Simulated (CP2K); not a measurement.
The C K edge of vinyloxirane was computed by TDDFT (CP2K XAS_TDP, aug-cc-pVDZ, TDA) at these levels: PBE, PBEh(45%) and PBEh(45%) + GW2X. The first three lines of C1 (bonded to C and 2 H) with a strength over 0.0015, energy in eV and strength:

```csv
run,first,second,third
1,268.25 (0.025),270.18 (0.002),270.57 (0.002)
2,280.85 (0.051),284.09 (0.007),284.67 (0.009)
3,286.99 (0.050),290.23 (0.006),290.81 (0.009)
```

Question: Which run is which?

Run 1: PBE (0 % exact exchange). Run 2: PBEh(45%) (45 % exact exchange). Run 3: PBEh(45%) + GW2X (45 % exact exchange). Self-interaction lifts the core level, so the uncorrected lines rise with the share of exact exchange. The GW2X run keeps the spacings of its parent: 3.24 eV between the first two lines in run 3, 3.24 eV in run 2. Its shift is +6.14 eV, since the Kohn–Sham level at this share of exchange lies that far above the quasiparticle level.

Measured cost of the runs behind these results (CP2K, core-level spectrum, C4H6O, 11 atoms, basis aug-cc-pVDZ), all on 2 threads of Arm Neoverse V2, shared host:

| level | runs | wall time |
| --- | --- | --- |
| PBEh(45%), all-electron | 2 | 28 to 67 s each |
| PBE, all-electron | 1 | 49 s |

[Banner, clock and machine lines of the logs are left out without a mark of their own.]

[Logs are printed without paths, hosts, clocks, repeated set-up lines and the standing remarks that a program may print on its own settings, such as how far it seeks lower states.]

[Hosts, paths, dates, database ids (printed as entryN), source tags and the programs' standing remarks are cut or masked in the printed files.]
